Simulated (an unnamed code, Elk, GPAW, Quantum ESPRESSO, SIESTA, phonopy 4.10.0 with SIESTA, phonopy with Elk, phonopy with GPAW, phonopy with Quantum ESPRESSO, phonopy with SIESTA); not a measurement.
## SrSi3 (Pm-3m): frozen phonons in the unit cell: force constants by phonopy, SIESTA PBE TZP

phonopy 4.10.0 with SIESTA 5.4.2; DFT PBE, numerical atomic orbitals (TZP), PseudoDojo norm-conserving pseudopotentials converted to PSML.

The structure was built from a prototype and need not be the compound's stable phase.

The structure is cubic, space group Pm-3m (No. 221). The conventional cell has a = 4.309 Å, b = 4.309 Å, c = 4.309 Å, α = 90.00°, β = 90.00°, γ = 90.00°. Nearest to Sr lie 12 Si at 3.05 Å. Nearest to Si lie 4 Sr at 3.05 Å and 8 Si at 3.05 Å. Farther neighbours are not listed.

Numbers from this step:

* highest optical zone-centre mode (no LO-TO term): 304.1 cm⁻¹
* lowest optical zone-centre mode: -232.6 cm⁻¹

No LO-TO term; unit eigenvectors of the mass-weighted matrix. The modes at Γ (shares of kinetic energy by element, %) (negative means imaginary):

```csv
mode,frequency (cm⁻¹),symmetry,Sr %,Si %
1,-232.6,T1u,5,95
2,-232.6,T1u,5,95
3,-232.6,T1u,5,95
4,0.0,T1u,51,49
5,0.0,T1u,51,49
6,0.0,T1u,51,49
7,225.5,T2u,0,100
8,225.5,T2u,0,100
9,225.5,T2u,0,100
10,304.1,T1u,44,56
11,304.1,T1u,44,56
12,304.1,T1u,44,56
```

Displacements in mode 3 (-232.6 cm⁻¹), the largest set to 1:
```
Sr1  0.00  0.07 -0.14
Si2  0.00  0.13 -0.28
Si3  0.00 -0.48 -0.28
Si4  0.00  0.13  1.00
```

Displacements in mode 11 (304.1 cm⁻¹), the largest set to 1:
```
Sr1  0.00  0.72 -0.23
Si2  0.00 -1.00  0.32
Si3  0.00 -0.25  0.32
Si4  0.00 -1.00  0.08
```

The highest optical mode goes from 259 cm⁻¹ in the first level to 304 cm⁻¹ in the same cell.

Q: Write an input that reproduces this.

The system, level and task follow from the heading and the kind of results. Meshes, cutoffs and thresholds can't be read from the results; these are the ones that the run used.

phonons.py reads:

```python
import numpy as np
import phonopy

ph = phonopy.load('phonopy_disp.yaml', produce_fc=False, is_nac=False)
f = np.load('forces.npy')
ph.forces = f - f.mean(axis=1, keepdims=True)
ph.produce_force_constants()
ph.symmetrize_force_constants()
ph.run_qpoints([[0, 0, 0]])
print('THz', np.round(ph.qpoints.frequencies[0], 3))
ph.set_irreps([0, 0, 0], degeneracy_tolerance=0.05)
ph.show_irreps()
```

Launch:

```sh
$ python phonons.py
```

Measured cost: 3.3 min on 2 threads of Intel Xeon Platinum 8559C (Emerald Rapids), shared host (SIESTA, forces on displaced supercells, PBE, SrSi3, 4 atoms, k-mesh 10×10×10, basis TZP, supercell 1×1×1).

[Host names and launcher messages were left out of these logs when they were recorded.]

[Logs are printed without paths, hosts, clocks, repeated set-up lines and the standing remarks that a program may print on its own settings, such as how far it seeks lower states.]

[Hosts, paths, dates, database ids (printed as entryN), source tags and the programs' standing remarks are cut or masked in the printed files.]

[This study's Quantum ESPRESSO runs used version 7.5.]
